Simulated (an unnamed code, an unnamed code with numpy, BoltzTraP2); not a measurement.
# KTlI2 (invented, alpha-NaFeO2 type): deformation potentials from strained cells, part 2 of 2

Aim: how do the band edges of KTlI2 (invented, alpha-NaFeO2 type) move and split under small strains? The cell was relaxed beforehand at this level; its volume lies 18.7 % under that of the starting entry.

unnamed code; DFT LDA, scalar-relativistic, plane waves, PAW.

So far. Step 5 (Strained cell: uniform, -0.5 %): The pressure is 0.30 GPa.

### Step 9. Strained cell: along z, -0.5 %

The opposite sign, so that central differences cancel the even orders.

The cell differs from the one that the last finished run ended in (a 8.402 → 8.328 Å, b 8.402 → 8.328 Å, c 8.402 → 8.328 Å, α 33.1 → 33.4°, β 33.1 → 33.4°, γ 33.1 → 33.4°).

The input, input.yaml:

```yaml
crystal:
  lattice:
    - [2.3953158586, 1.3829362558, 7.8548020477]
    - [-2.3953158586, 1.3829362558, 7.8548020477]
    - [0.0, -2.7658725115, 7.8548020477]
  atoms:
    - { symbol: K, position: [1.0, 0.0, 0.0] }
    - { symbol: Tl, position: [0.5, 0.5, 0.5] }
    - { symbol: I, position: [0.249788834, 0.249788834, 0.249788834] }
    - { symbol: I, position: [0.750211166, 0.750211166, 0.750211166] }
kpoints:
  mp_grid: { grid: [6, 6, 6] }
hamiltonian:
  xc: lda
scf:
  occupations: { method: gaussian, width: 0.01 }
  n_extra_bands: 7
output:
  forces: true
  stress: true
  eigenvalues: true
  eigenstates:
    kpoints:
      - [0.5, 0.5, 0.5]
      - [0.011183392, -0.312309843, -0.312309843]
      - [-0.312309843, 0.011183392, -0.312309843]
      - [-0.312309843, -0.312309843, 0.011183392]
      - [0.5, 0.5, 0.5]
  write_potential: true
  volumetric_format: npy
relax:
  adjacent_minimum: "off"
  f_tol: 0.002
  max_steps: 30
```

Run with:

```
dft run input.yaml --threads 2 --pin off --max-ram 5120MiB --backend cpu --events-out ev --progress --plain --runs-dir out
```

Numbers of over 12 decimals in the logs are rounded to 6 here.

The log of the run:

```text
[...]
Crystal: 4 atoms, lattice volume = 156.117 Å³
Basis set: ecut = 420 eV, 2973 PW (Γ), FFT grids on a1−a2, a2, −a2+a3
Bands: 35, of which v1, the nominal top of the filled ones, is band 28 counted from 1 (27 counted from 0)
Symmetry: 12 space group operations
[...]
k-points: 32 of 216
[...]
--- Relaxed structure (2 steps of the walk, 2 accepted, 0 SCFs on fresh bases) ---
  F+E_penalty+E_count = -27358.59621320 eV   max|allowed force component| = 5.351e-4 eV/Å
  atoms:
    - { symbol: K, position: [1.0, 0.0, 5.551115123125783e-17] }
    - { symbol: Tl, position: [0.5, 0.5, 0.5] }
    - { symbol: I, position: [0.249834, 0.249834, 0.249834] }
    - { symbol: I, position: [0.750166, 0.750166, 0.750166] }
[key lines of the parts left out:]
SCF converged after 4 iterations
Free energy (F): -27358.596213 eV
Fermi energy:    5.819861 eV
P = ⅓ Tr σ = 0.1021 GPa (1.021 kbar)
```

Wall time 9.1 s (2 threads of Arm Neoverse V2, shared host); peak memory 0.48 GiB.

From the run's Fermi level; bands 1 to 28 are filled. Levels at the listed points:

| k1 | k2 | k3 | band 26 (eV) | band 27 (eV) | band 28 (eV) | band 29 (eV) | band 30 (eV) | band 31 (eV) |
| --- | --- | --- | --- | --- | --- | --- | --- | --- |
| 0.5 | 0.5 | 0.5 | -2.17 | -2.17 | -1.327 | 1.327 | 2.861 | 2.861 |
| 0.0112 | -0.3123 | -0.3123 | -2.34 | -2.309 | -1.705 | 1.732 | 2.965 | 3.115 |
| -0.3123 | 0.0112 | -0.3123 | -2.34 | -2.309 | -1.705 | 1.732 | 2.965 | 3.115 |
| -0.3123 | -0.3123 | 0.0112 | -2.34 | -2.309 | -1.705 | 1.732 | 2.965 | 3.115 |
| 0.5 | 0.5 | 0.5 | -2.17 | -2.17 | -1.327 | 1.327 | 2.861 | 2.861 |

### Step 10. Deformation potentials

Levels of different cells share no zero. Differences between bands need none; single edges are taken against a deep semicore band.

This step: DFT LDA, scalar-relativistic, plane waves, PAW (unnamed code with numpy post-processing).

Numbers from this step:

```yaml
modulus_for_uniform_scaling_voigt: 19 GPa
conduction_volume_potential: -2.138 eV, from the deepest semicore band
valence_volume_potential: -3.472 eV, from the deepest semicore band
longitudinal_constants: 28.9, 28.9, 23.8 GPa, along x, y and z of the run's Cartesian frame, ions relaxed
effective_acoustic_potentials: 2.14, 3.34 eV, electrons and holes, as the scattering model takes them: the volume part, with a shear part where a uniaxial potential or b and d were obtained; below cubic symmetry the r.m.s. over the strain directions that were run, each counted once
bulk_modulus: 19 GPa
volume_deformation_potential_of_the_gap: 1.334 eV, dE_gap/dlnV
pressure_coefficient_of_the_gap: -65.3 meV/GPa
```

Central differences at +-0.005; hydro per unit volume strain; mean over a degenerate set; potential at the nuclei: smooth potential under a Gaussian of 0.2 Å, mean over atoms; neither reference gives absolute potentials. Deformation, by row:

| strain | band | point | kx (Å⁻¹) | ky (Å⁻¹) | kz (Å⁻¹) | dE/d(strain), from the electrostatic potential at the nuclei (eV) | the same from the deepest semicore band (eV) | lowest branch less the mean (eV) | highest branch less the mean (eV) |
| --- | --- | --- | --- | --- | --- | --- | --- | --- | --- |
| hydro | conduction | T | 0 | 0 | -0.398 | - | -2.138 | - | - |
| hydro | conduction | (-0.01,0.31,0.31) | 0.424 | 0.245 | -0.163 | - | -1.897 | - | - |
| hydro | valence | T | 0 | 0 | -0.398 | - | -3.472 | - | - |
| xx | conduction | T | 0 | 0 | -0.398 | - | -2.999 | - | - |
| xx | conduction | (-0.01,0.31,0.31) | 0.424 | 0.245 | -0.163 | - | -1.335 | - | - |
| xx | conduction | (-0.01,0.31,0.31) | 0 | -0.49 | -0.163 | - | -3.6 | - | - |
| xx | valence | T | 0 | 0 | -0.398 | - | -3.846 | - | - |
| zz | conduction | T | 0 | 0 | -0.398 | - | -0.423 | - | - |
| zz | conduction | (-0.01,0.31,0.31) | 0.424 | 0.245 | -0.163 | - | -1.519 | - | - |
| zz | valence | T | 0 | 0 | -0.398 | - | -2.732 | - | - |

One per cent more volume, by uniform scaling, moves the gap of 2.67 eV by +13 meV.

### Step 11. What came out

| Property | Result |
| --- | --- |
| modulus for uniform scaling (Voigt) | 19 GPa |
| conduction volume potential | -2.138 eV, from the deepest semicore band |
| valence volume potential | -3.472 eV, from the deepest semicore band |
| longitudinal constants | 28.9, 28.9, 23.8 GPa, along x, y and z of the run's Cartesian frame, ions relaxed |
| effective acoustic potentials | 2.14, 3.34 eV, electrons and holes, as the scattering model takes them: the volume part, with a shear part where a uniaxial potential or b and d were obtained; below cubic symmetry the r.m.s. over the strain directions that were run, each counted once |
| bulk modulus | 19 GPa |
| volume deformation potential of the gap | 1.334 eV, dE_gap/dlnV |
| pressure coefficient of the gap | -65.3 meV/GPa |

**Reading.** The gap changes by 1.33 eV per unit of uniform volume strain, and by -65 meV per GPa of hydrostatic pressure. Uniform shrinking of the cell narrows the gap. Differences between bands need no reference. Shifts of a single edge depend on the reference, and the one used here is not absolute. Spin–orbit coupling is left out, which can shift and split bands of the heavier elements. The structure was built on a prototype and is not known to exist; its stability against other structures was not tested. Below cubic symmetry pressure strains the axes unequally, so the pressure coefficient is built from the potentials along the axes and differs from −a/B.

[Launcher and loader lines and one remark on files are left out of these logs.]

[Logs are printed without paths, hosts, clocks, repeated set-up lines and the standing remarks that a program may print on its own settings, such as how far it seeks lower states.]

[Hosts, paths, dates, database ids (printed as entryN), source tags and the programs' standing remarks are cut or masked in the printed files.]
